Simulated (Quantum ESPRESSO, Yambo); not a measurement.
Two runs on HfS2 (1T monolayer).

The cell holds 3 atoms: 1 Hf and 2 S. Its edges and angles: a = 3.650 Å, b = 3.650 Å, c = 16.000 Å, α = 90.0°, β = 90.0°, γ = 120.0°. Vacuum lies along c.

```
Hf S
1.0
     3.65034    0.00000    0.00000
    -1.82517    3.16129    0.00000
     0.00000    0.00000   16.00000
Hf S
1 2
Direct
  0.00000 0.00000 0.50000
  0.33333 0.66667 0.59032
  0.66667 0.33333 0.40968
```

The structure was relaxed with PBE. The runs that relaxed it are not among those shown. Spin-orbit coupling is left out unless a run names it.

The first (Yambo, G0W0 on PBE, norm-conserving files, 6×6×1 mesh, 98 bands, screening to 108.8 eV, Godby-Needs plasmon pole) moved the gap on the mesh from 1.33 eV to 2.98 eV.

What gap does the second give (Yambo, evGW on PBE, norm-conserving files, 6×6×1 mesh, 98 bands, screening to 108.8 eV, Godby-Needs plasmon pole, carried to self-consistency)?

3.87 eV, that is +0.89 eV from the first. Updating W too weakens the screening and widens the gap further.

The many-body steps are scalar-relativistic: spin-orbit coupling is not in them.

Measured cost of this study's runs, whether or not they are used above (PBE, HfS2, 3 atoms, cutoff 50 Ry), all on 4 MPI ranks of Arm Neoverse V1, shared host:

| program | run | k-mesh | bands | runs | wall time |
| --- | --- | --- | --- | --- | --- |
| Quantum ESPRESSO's pw.x | SCF | 9×9×1 | – | 1 | 8.7 s |
| Quantum ESPRESSO's pw.x | states at fixed density | 6×6×1 | 98 | 1 | 15 s |

Each time is that of one step. Some steps read the files of earlier runs, which need not all be listed here.

[Paths, hosts, dates, memory and timing lines, banners, echoed tables and standing remarks are left out of the program output.]

[Logs are printed without paths, hosts, clocks, repeated set-up lines and the standing remarks that a program may print on its own settings, such as how far it seeks lower states.]

[Runs of the session that timed out or met a known fault of the program may be left out.]

[Hosts, paths, dates, database ids (printed as entryN), source tags and the programs' standing remarks are cut or masked in the printed files.]

[This study's Quantum ESPRESSO runs used version 7.5.]
